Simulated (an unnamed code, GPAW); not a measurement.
# Ballistic transport through a Mo chain with a C atom bridging one bond, cheap and dear

Wanted: the zero-bias transmission of a Mo chain with a C atom bridging one bond on a ladder of levels, with run times.

Program: GPAW 26.7.0 and the unnamed code. Level of theory: unnamed-code plane waves; Landauer transmission by layers, zero bias, in the first sound run; inputs show where later runs differ. Results are calculated unless marked as measured.

## Step 1: Starting point

The cell holds 15 atoms: 14 Mo and 1 C. Cell: a = 9.000 Å, b = 9.000 Å, c = 31.700 Å, α = 90.0°, β = 90.0°, γ = 90.0°. Regions: left lead, 7 atoms (7 Mo); channel, 1 atom (1 C); right lead, 7 atoms (7 Mo). Vacuum lies along a and b. The structure is stacked along c, and the current runs across the ab planes.

## Step 2: Plane waves, PBE

A plane-wave run comes first: its basis does not favour the atoms, so it serves as the reference for the orbital bases.

File input.yaml:

```yaml
crystal:
  lattice:
    - [9.0, 0.0, 0.0]
    - [0.0, 9.0, 0.0]
    - [0.0, 0.0, 31.7]
  atoms:
    - { symbol: Mo, position: [0.5, 0.5, 0.035488959] }
    - { symbol: Mo, position: [0.5, 0.5, 0.106466877] }
    - { symbol: Mo, position: [0.5, 0.5, 0.177444795] }
    - { symbol: Mo, position: [0.5, 0.5, 0.2484227129] }
    - { symbol: Mo, position: [0.5, 0.5, 0.3194006309] }
    - { symbol: Mo, position: [0.5, 0.5, 0.3903785489] }
    - { symbol: Mo, position: [0.5, 0.5, 0.4613564669] }
    - { symbol: C, position: [0.635716162, 0.5, 0.5] }
    - { symbol: Mo, position: [0.5, 0.5, 0.5386435331] }
    - { symbol: Mo, position: [0.5, 0.5, 0.6096214511] }
    - { symbol: Mo, position: [0.5, 0.5, 0.6805993691] }
    - { symbol: Mo, position: [0.5, 0.5, 0.7515772871] }
    - { symbol: Mo, position: [0.5, 0.5, 0.822555205] }
    - { symbol: Mo, position: [0.5, 0.5, 0.893533123] }
    - { symbol: Mo, position: [0.5, 0.5, 0.964511041] }
kpoints:
  mp_grid: { grid: [1, 1, 3] }
hamiltonian:
  xc: pbe
scf:
  occupations: { method: fermi_dirac, width: 0.1 }
output:
  transmission:
    leads: [[0, 1]]
    e_range: [-2, 2]
    de: 0.05
    kmesh: [1, 1]
    reduced_basis: true
  write_potential: true
  write_density: true
  volumetric_format: npy
  elf: true
```

Run with:

```console
$ dft run input.yaml --threads 2 --pin off --max-ram 4096MiB --backend cpu --events-out ev --progress --plain --runs-dir out
```

Numbers of over 12 decimals in the logs are rounded to 6 here.

Log:

```text
Engine: dft, aarch64-unknown-linux-gnu
Pseudopotentials: kind: paw
Pseudopotential: Mo, paw, valence charge 14, recommended cutoff 420 eV (normal), Mo.paw
Pseudopotential: C, paw, valence charge 4, recommended cutoff 420 eV (normal), C.paw
Functional definition: PBE
  parameter kappa = 0.804
  parameter beta = 0.066725
  exchange = pbe_x(kappa = kappa, mu = beta*pi^2/3)
  correlation = pbe_c(beta = beta)
Crystal: 15 atoms, lattice volume = 2567.700 Å³
Basis set: ecut = 420 eV, 50117 PW (Γ)
Bands: 120, of which v1, the nominal top of the filled ones, is band 100 counted from 1 (99 counted from 0)
Symmetry: 4 space group operations
Space group: Pmm2 (ITA 25), of the structure as read, at distance tolerance 1.4e-4 Å
k-points: 2 of 3
Non-local potential: Mo, projectors of the file, l = 0: 3, l = 1: 2, l = 2: 2, l = 3: 1
Non-local potential: C, projectors of the file, l = 0: 2, l = 1: 2, l = 2: 1
PAW form: soft (Blöchl's): semilocal exchange-correlation on the pseudo side does not see the compensation charge
PAW one-centre angular grid: Mo, 590 points (default); XC on 64 Gauss nodes
PAW one-centre angular grid: C, 110 points (default); XC on 64 Gauss nodes
Initial density: superposition of atomic densities (neutral atoms: chi_scale 0, normalization atom), corrected by the library's trained network
Initial wavefunctions: pseudopotential atomic-orbital guess
Functional: x = pbe(κ = 0.804, μ = 0.219515), c = pbe(β = 0.066725)
SCF iter   1: F=—  HF=-69567.893990 eV  |F-HF|=—  |Δ(HF+E_count)|=         —  Δρ=7.03e-3  dr2=8.42e0  ethr=1.77e-3  ⟨swp⟩=6.5  Hψ=929  notcnv=0
preconditioner: auto → LDOS  [metal: Δε(μ)=0.080 eV  Ē_g=2.501 eV  σ=0.100 eV  W_gap=0.19  n_scr=260 (ndim 8)  ℏωp=6.9 eV  f_vac=0.708  D(μ)=29.76/eV (n_scr^D=122)  β→1.0]
SCF iter   2: F=—  HF=-69568.086045 eV  |F-HF|=—  |Δ(HF+E_count)|=   1.92e-1  Δρ=3.11e-3  dr2=3.21e-1  ethr=1.77e-3  ⟨swp⟩=2.0  Hψ=404  notcnv=0
SCF iter   3: F=—  HF=-69568.043258 eV  |F-HF|=—  |Δ(HF+E_count)|=   4.28e-2  Δρ=1.17e-3  dr2=9.01e-2  ethr=1.60e-4  ⟨swp⟩=4.0  Hψ=421  notcnv=0  defer=1
SCF iter   4: F=—  HF=-69568.031609 eV  |F-HF|=—  |Δ(HF+E_count)|=   1.16e-2  Δρ=2.98e-4  dr2=2.93e-3  ethr=4.50e-5  ⟨swp⟩=2.0  Hψ=322  notcnv=0
SCF iter   5: F=—  HF=-69568.031683 eV  |F-HF|=—  |Δ(HF+E_count)|=   7.40e-5  Δρ=9.38e-5  dr2=3.73e-4  ethr=1.47e-6  ⟨swp⟩=2.0  Hψ=338  notcnv=0
SCF iter   6: F=—  HF=-69568.031926 eV  |F-HF|=—  |Δ(HF+E_count)|=   2.43e-4  Δρ=4.26e-5  dr2=8.66e-5  ethr=1.87e-7  ⟨swp⟩=2.0  Hψ=333  notcnv=0
SCF iter   7: F=—  HF=-69568.033146 eV  |F-HF|=—  |Δ(HF+E_count)|=   1.22e-3  Δρ=1.32e-5  dr2=1.17e-5  ethr=4.33e-8  ⟨swp⟩=2.0  Hψ=340  notcnv=0
SCF iter   8: F=—  HF=-69568.033147 eV  |F-HF|=—  |Δ(HF+E_count)|=   5.60e-7  Δρ=5.11e-6  dr2=1.53e-6  ethr=5.83e-9  ⟨swp⟩=2.0  Hψ=344  notcnv=0
SCF iter   9: F=—  HF=-69568.033147 eV  |F-HF|=—  |Δ(HF+E_count)|=   2.41e-7  Δρ=1.69e-6  dr2=1.46e-7  ethr=7.63e-10  ⟨swp⟩=2.0  Hψ=361  notcnv=0
SCF iter  10: F=-69568.033147 eV  HF=-69568.033147 eV  |F-HF|=5.95e-9  |Δ(HF+E_count)|=   4.46e-8  Δρ=6.38e-7  dr2=1.78e-8  ethr=5.00e-11  ⟨swp⟩=7.0  Hψ=607  notcnv=0
SCF 1 converged in 10 iterations: F = -69568.033147 eV  dr2 = 1.78e-8
  greatest PAW one-centre occupation: 0.999 electrons in one spin orbital (limit 2), on the Mo atom at site 8 (counted from 0), in its partial waves of l = 0
transmission: 6 of 58 steps passed
transmission: 12 of 58 steps passed
[...]
transmission: 58 of 58 steps passed
WARN: The output density's exchange-correlation potential varies sharply where the density is thin. Do not read a vacuum level from v_tot or v_xc, or from such a field of the output density. On a cell that repeats whose density bears no net charge and no dipole along the vacuum's axis use v_es (v_loc + v_h of the components); under efield.dipole_correction with no amplitude use v_es + v_field, which holds any externa [...]
SCF converged after 10 iterations
Free energy (F): -69568.033147 eV
Harris-Foulkes:  -69568.033147 eV  (|F-HF|=5.95e-9)
Internal energy: -69567.037287 eV  (E = F + TS)
E sigma→0 (E₀):  -69567.535217 eV
Entropy (-TS):   -0.995860 eV (-66.391 meV/atom)
Fermi energy:    -2.303111 eV
--- Per-component energies (eV) ---
  E_band       = -5243.552602
  E_kinetic    = 6269.936476
  E_local      = -51744.354874  (includes V_loc(G=0)·N_el)
  E_nonlocal   = 2109.154735
  E_hartree    = 21685.155978
  E_xc         = -2561.801149
  E_vxc        = -3189.402792  (∫ρ·V_xc dr)
  E_paw        = -44943.658316  (= ΣΔE_a)
  E_vpaw       = -2059.194416  (= ΣTr[D̂ρ^β])
  E_aug_tail   = 0.000625  (compensation charges beyond the density's cutoff)
  E_ewald      = -381.470763
  E_smearing   = -0.995860  (= −TS)
  E_closure    = -0.000000  (closes the sum)
  Σ components = -69568.033147   (vs F -69568.033147, Δ=0.00e0)
--- Band table (eV) ---
  k-point 0: bands = [... 96 lower, -2.4651, -2.4369, -2.4202, -2.3757, -2.2936, -2.2843, -2.1676, -2.1439, ... 16 higher]
  k-point 1: bands = [... 96 lower, -2.6128, -2.4922, -2.3832, -2.3582, -2.1942, -2.1858, -2.1437, -2.0480, ... 16 higher]
--- Transmission ---
  basis      : 717 plane waves across, 58 finite elements along
  points     : 1, standing for a mesh of 1 x 1
  energies   : 81 from -2.000000 to 2.000000 eV about the Fermi level, 0.050000 eV apart; the leads are filled to 0.000000 eV, and channels, transmission and decay are at 0.000000 eV
  crystal 0  : Mo1, at the sites [0, 1], period 2.2500 Å, over 31.50 Å; its Hamiltonian steps by up to 4.2 meV
    offset         : up to 0.0000 Å between an atom of the period and one for which it stands
    channels       : 6.000000e0 a spin
    conductance    : none, the energies end too early or step too widely for 300 K: set another output.transmission.e_range or a lower de, or, where they end at an eighth of basis.ecutwfc, a higher one
  junction   : crystal 0 to crystal 0, 0.70 to 30.15 Å
    transmission   : 5.032720e0 a spin
    conductance    : none, the energies end too early or step too widely for 300 K: set another output.transmission.e_range or a lower de, or, where they end at an eighth of basis.ecutwfc, a higher one
```

Wall time 27 min (2 threads of Arm Neoverse V2, shared host); peak memory 3.1 GiB.

This step gave:

```yaml
free_energy: -69568.0331 eV
smearing_term_ts: 0.9959 eV
symmetry_operations: 4
lead_level: 0 eV from the Fermi level
transmission_at_the_fermi_level_one_spin: 5.033
open_channels_of_the_lead_at_the_fermi_level_one_spin: 6
step_of_the_potential_along_the_lead: 4.2 meV
offset_of_the_lead: 0 Å
```

One spin. The transmission, zone mean by energy, zero at the Fermi level:

| energy (eV) | transmission, zone mean |
| --- | --- |
| -2.000 | 1.51 |
| -1.800 | 1.51 |
| -1.600 | 1.54 |
| -1.400 | 1.73 |
| -1.200 | 2.15 |
| -1.000 | 2.64 |
| -0.800 | 3.70 |
| -0.600 | 4.25 |
| -0.400 | 4.60 |
| -0.200 | 4.87 |
| 0.000 | 5.03 |
| 0.200 | 5.11 |
| 0.400 | 5.15 |
| 0.600 | 5.11 |
| 0.800 | 4.96 |
| 1.000 | 4.65 |
| 1.200 | 4.10 |
| 1.400 | 2.84 |
| 1.600 | 2.46 |
| 1.800 | 2.05 |
| 2.000 | 1.57 |

One spin. Open channels, zone mean against energy, zero at the Fermi level:

| energy (eV) | open channels, zone mean |
| --- | --- |
| -2.00 | 3 |
| -1.85 | 3 |
| -1.70 | 3 |
| -1.60 | 3 |
| -1.45 | 3 |
| -1.30 | 4 |
| -1.15 | 4 |
| -1.05 | 4 |
| -0.90 | 4 |
| -0.75 | 6 |
| -0.60 | 6 |
| -0.50 | 6 |
| -0.35 | 6 |
| -0.20 | 6 |
| -0.05 | 6 |
| 0.00 | 6 |
| 0.05 | 6 |
| 0.20 | 6 |
| 0.35 | 6 |
| 0.50 | 6 |
| 0.60 | 6 |
| 0.75 | 6 |
| 0.90 | 6 |
| 1.05 | 6 |
| 1.15 | 6 |
| 1.30 | 6 |
| 1.45 | 4 |
| 1.60 | 4 |
| 1.70 | 4 |
| 1.85 | 4 |
| 2.00 | 4 |

Crystal 0, spin -, k parallel (0, 0); distinct values, listed up to 1.5 1/Å. Im kz of the slowest decaying states against energy, zero at the Fermi level:

| energy (eV) | decay 1 (Å⁻¹) | decay 2 (Å⁻¹) | decay 3 (Å⁻¹) | decay 4 (Å⁻¹) |
| --- | --- | --- | --- | --- |
| -2.0000 | 0.404 | 0.684 | 0.686 | 1.17 |
| -1.7500 | 0.303 | 0.609 | 0.611 | 1.14 |
| -1.5000 | 0.143 | 0.521 | 0.523 | 1.11 |
| -1.2500 | 0.411 | 0.414 | 1.07 | 1.07 |
| -1.0000 | 0.251 | 0.255 | 1.04 | 1.04 |
| -0.7500 | 1.01 | 1.01 | 1.13 | 1.24 |
| -0.5000 | 0.975 | 0.975 | 1.10 | 1.22 |
| -0.2500 | 0.939 | 0.939 | 1.07 | 1.19 |
| 0.0000 | 0.902 | 0.902 | 1.04 | 1.16 |
| 0.2500 | 0.863 | 0.863 | 1.01 | 1.13 |
| 0.5000 | 0.821 | 0.821 | 0.974 | 1.10 |
| 0.7500 | 0.777 | 0.777 | 0.939 | 1.07 |
| 1.0000 | 0.730 | 0.730 | 0.903 | 1.04 |
| 1.2500 | 0.678 | 0.678 | 0.866 | 1.00 |
| 1.5000 | 0.182 | 0.182 | 0.620 | 0.620 |
| 1.7500 | 0.307 | 0.307 | 0.553 | 0.553 |
| 2.0000 | 0.385 | 0.385 | 0.465 | 0.465 |

Crystal 0, spin -, k parallel (0, 0). The Re kz of states that move upwards by energy, zero at the Fermi level:

| energy (eV) | channel 1 = channel 2 (Å⁻¹) | channel 3 (Å⁻¹) | channel 4 (Å⁻¹) | channel 5 (Å⁻¹) | channel 6 (Å⁻¹) |
| --- | --- | --- | --- | --- | --- |
| -2.000 | -0.905 | 0.433 | - | - | - |
| -1.800 | -0.867 | 0.455 | - | - | - |
| -1.600 | -0.832 | 0.476 | - | - | - |
| -1.400 | -0.798 | 0.0874 | 0.498 | - | - |
| -1.200 | -0.765 | 0.252 | 0.520 | - | - |
| -1.000 | -0.733 | 0.343 | 0.543 | - | - |
| -0.800 | -0.702 | 0.152 | 0.158 | 0.412 | 0.567 |
| -0.600 | -0.672 | 0.339 | 0.341 | 0.467 | 0.595 |
| -0.400 | -0.642 | 0.458 | 0.460 | 0.511 | 0.626 |
| -0.200 | -0.612 | 0.545 | 0.557 | 0.558 | 0.662 |
| 0.000 | -0.582 | 0.573 | 0.645 | 0.646 | 0.700 |
| 0.200 | -0.553 | 0.596 | 0.727 | 0.728 | 0.739 |
| 0.400 | -0.523 | 0.617 | 0.778 | 0.807 | 0.808 |
| 0.600 | -0.492 | 0.637 | 0.817 | 0.887 | 0.887 |
| 0.800 | -0.461 | 0.655 | 0.856 | 0.970 | 0.970 |
| 1.000 | -0.428 | 0.673 | 0.893 | 1.06 | 1.06 |
| 1.200 | -0.393 | 0.690 | 0.931 | 1.17 | 1.17 |
| 1.400 | -0.354 | 0.707 | 0.968 | - | - |
| 1.600 | -0.309 | 0.724 | 1.00 | - | - |
| 1.800 | -0.252 | 0.741 | 1.04 | - | - |
| 2.000 | -0.157 | 0.757 | 1.08 | - | - |

The electrostatic potential energy of an electron (with the applied field's), less the Fermi level, planar mean oscillates, so the rows of the table below give means over windows of 2.2 Å about each position, cut where the curve ends. Its maxima inside the range that stand out by 2 % of the span (Å: eV): 2.2: 3.99, 4.5: 4.00, 6.8: 4.01, 9.0: 4.00, 11.3: 4.02, 13.5: 3.99, 15.6: 3.25, 16.1: 3.25, 18.2: 3.99, 20.4: 4.02, 22.7: 4.00, 24.9: 4.01, 27.2: 4.00, 29.5: 3.99. Its first 14 minima: 1.2: 2.01, 3.4: 2.01, 5.6: 2.01, 7.9: 2.02, 10.1: 2.01, 12.3: 2.04, 14.7: 2.06, 15.8: 3.17, 17.0: 2.06, 19.4: 2.04, 21.6: 2.01, 23.8: 2.02, 26.1: 2.01, 28.3: 2.01.

Table of electrostatic potential energy of an electron (with the applied field's), less the Fermi level, planar mean by z; means over each step:

z (Å), electrostatic potential energy of an electron (with the applied field's), less the Fermi level, planar mean (eV) and a bar from the least value:
```
     1.10       3.00 #########################
     3.30       3.00 #########################
     5.50       3.00 #########################
     7.70       3.01 #########################
     9.90       3.01 ##########################
    12.10       3.03 ############################
    14.30       2.99 ########################
    16.50       2.80 
    18.70       3.04 #############################
    20.90       3.05 ##############################
    23.10       3.04 #############################
    25.30       3.04 #############################
    27.50       3.04 #############################
    29.70       3.04 #############################
```

The valence density, planar mean oscillates, so the rows of the table below give means over windows of 2.2 Å about each position, cut where the curve ends. Its maxima inside the range that stand out by 2 % of the span (Å: e/Å³): 1.2: 0.135, 3.4: 0.136, 5.6: 0.135, 7.9: 0.135, 10.1: 0.136, 12.3: 0.136, 14.7: 0.138, 17.0: 0.138, 19.4: 0.136, 21.6: 0.136, 23.8: 0.135, 26.1: 0.135, 28.3: 0.136, 30.5: 0.135. Its minima: 2.2: 0.0292, 4.5: 0.0293, 6.8: 0.0290, 9.0: 0.0291, 11.3: 0.0294, 13.5: 0.0282, 15.8: 0.0599, 18.2: 0.0282, 20.4: 0.0294, 22.7: 0.0291, 24.9: 0.0290, 27.2: 0.0293, 29.5: 0.0292.

The valence density, planar mean by z; means over each step:

| z (Å) | valence density, planar mean (e/Å³) |
| --- | --- |
| 1.10 | 0.0779 |
| 3.30 | 0.0779 |
| 5.50 | 0.0779 |
| 7.70 | 0.0778 |
| 9.90 | 0.0777 |
| 12.10 | 0.0779 |
| 14.30 | 0.0814 |
| 16.50 | 0.0906 |
| 18.70 | 0.0765 |
| 20.90 | 0.0765 |
| 23.10 | 0.0763 |
| 25.30 | 0.0761 |
| 27.50 | 0.0760 |
| 29.70 | 0.0758 |

Electrostatic potential energy in the ca plane at fractional y = 0.500, with atoms of Mo and C within 0.2 Å of it. With pseudopotentials it is smooth inside the atoms' cores, unlike the true potential.

Ten even steps from '0' (-74 eV) to '9' (3 eV), each cell a mean:
```
99999999999999999999999999999999999999999999
99999999999999999999999999999999999999999999
99999999999999999999999999999999999999999999
99999999999999999999999999999999999999999999
99999999999999999999999999999999999999999999
99999999999999999999999999999999999999999999
99999999999999999999999889999999999999999999
99999999999999999999998326999999999999999999
98899998889999889999886104889999988999988999
76568886568886568887556335656888756788755788
41136851026862015863114675202576301477311377
20015730004740003751002774000375100266100166
30016740015751004751003785100476100376200267
63357864347874346875336887434687533688533588
87789988788988788988778998877899877899877899
99999999999999999999999999999999999999999999
99999999999999999999999999999999999999999999
99999999999999999999999999999999999999999999
99999999999999999999999999999999999999999999
99999999999999999999999999999999999999999999
99999999999999999999999999999999999999999999
99999999999999999999999999999999999999999999
99999999999999999999999999999999999999999999
99999999999999999999999999999999999999999999
```
Columns run along c (16.0 Å, from fractional 0.23 to 0.73 of the cell; values clipped at the 3rd and 97th percentile), rows up along a (9.0 Å). Atoms in or near the plane, at fractional coordinates: Mo at (0.25, 0.50), Mo at (0.32, 0.50), Mo at (0.39, 0.50), Mo at (0.46, 0.50), C at (0.50, 0.64), Mo at (0.54, 0.50), Mo at (0.61, 0.50), Mo at (0.68, 0.50).

ELF in the ca plane at fractional y = 0.500, with atoms of Mo and C within 0.2 Å of it. It is the smooth field of the valence electrons, not physical close to the nuclei.

Ten even steps from '0' (0.00) to '9' (0.87), each cell a mean:
```
00000000000000000000000000000000000000000000
00000000000000000000000000000000000000000000
00000000000000000000000000000000000000000000
00000000000110000000012222100000000010000000
11111111111211000000134555420000001122111111
21112221123332111001367888741001111233211222
32123432124542111212489999962111112354322234
32124432124542112322489769962232112355311244
22223432223532112432369428842243212354222244
35543335543434553334556667554333455343455433
67774357875357775347775565777534777634788643
76575367576367576357566335757635756744756743
77775367675357676347777335768634767634777743
57763346764346764236875344677423677433577533
23323423333432332322322342233222233243233234
21123431123532122321111342101133212354211244
32123432124542223321001232101133222355322244
21123321123432222321001221101123222344221233
11111111112222112211001111000112212222211111
10000000011111111100000000000011111111100000
00000000000000000000000000000000000000000000
00000000000000000000000000000000000000000000
00000000000000000000000000000000000000000000
00000000000000000000000000000000000000000000
```
Columns run along c (16.0 Å, from fractional 0.23 to 0.73 of the cell), rows up along a (9.0 Å). Atoms in or near the plane, at fractional coordinates: Mo at (0.25, 0.50), Mo at (0.32, 0.50), Mo at (0.39, 0.50), Mo at (0.46, 0.50), C at (0.50, 0.64), Mo at (0.54, 0.50), Mo at (0.61, 0.50), Mo at (0.68, 0.50).

Valence density in the ca plane at fractional y = 0.500, with atoms of Mo and C within 0.2 Å of it. It is the smooth field of the valence electrons, not physical close to the nuclei.

Values in e/Å³, 13 rows by 16 columns, each cell a mean:
```
0.0 0.0 0.0 0.0 0.0 0.0 0.0 0.0 0.0 0.0 0.0 0.0 0.0 0.0 0.0 0.0
0.0 0.0 0.0 0.0 0.0 0.0 0.0 0.0 0.0 0.0 0.0 0.0 0.0 0.0 0.0 0.0
0.0 0.0 0.0 0.0 0.0 0.0 0.0 0.0 0.0 0.0 0.0 0.0 0.0 0.0 0.0 0.0
0.0 0.0 0.0 0.0 0.0 0.0 0.0 0.1 0.5 0.3 0.0 0.0 0.0 0.0 0.0 0.0
0.2 0.2 0.2 0.2 0.2 0.2 0.1 0.4 1.5 1.1 0.2 0.2 0.2 0.2 0.2 0.2
2.8 1.5 2.0 2.3 1.2 3.0 0.8 3.2 1.7 2.5 2.2 1.3 3.0 0.8 3.2 0.9
5.1 2.9 3.7 4.4 2.3 5.6 1.5 5.9 1.7 3.9 4.2 2.5 5.5 1.5 5.9 1.7
1.6 0.9 1.1 1.3 0.7 1.7 0.5 1.8 0.5 1.1 1.3 0.7 1.7 0.5 1.8 0.5
0.1 0.1 0.1 0.1 0.1 0.1 0.1 0.1 0.1 0.1 0.1 0.1 0.1 0.1 0.1 0.1
0.0 0.0 0.0 0.0 0.0 0.0 0.0 0.0 0.0 0.0 0.0 0.0 0.0 0.0 0.0 0.0
0.0 0.0 0.0 0.0 0.0 0.0 0.0 0.0 0.0 0.0 0.0 0.0 0.0 0.0 0.0 0.0
0.0 0.0 0.0 0.0 0.0 0.0 0.0 0.0 0.0 0.0 0.0 0.0 0.0 0.0 0.0 0.0
0.0 0.0 0.0 0.0 0.0 0.0 0.0 0.0 0.0 0.0 0.0 0.0 0.0 0.0 0.0 0.0
```
Columns run along c (16.0 Å, from fractional 0.23 to 0.73 of the cell), rows up along a (9.0 Å). Atoms in or near the plane, at fractional coordinates: Mo at (0.25, 0.50), Mo at (0.32, 0.50), Mo at (0.39, 0.50), Mo at (0.46, 0.50), C at (0.50, 0.64), Mo at (0.54, 0.50), Mo at (0.61, 0.50), Mo at (0.68, 0.50).

T at the Fermi level is 5.03 of 6 open channels a spin.

(Part 1 of 3 ends here.)

[Logs are printed without paths, hosts, clocks, repeated set-up lines and the standing remarks that a program may print on its own settings, such as how far it seeks lower states.]

[Hosts, paths, dates, database ids (printed as entryN), source tags and the programs' standing remarks are cut or masked in the printed files.]
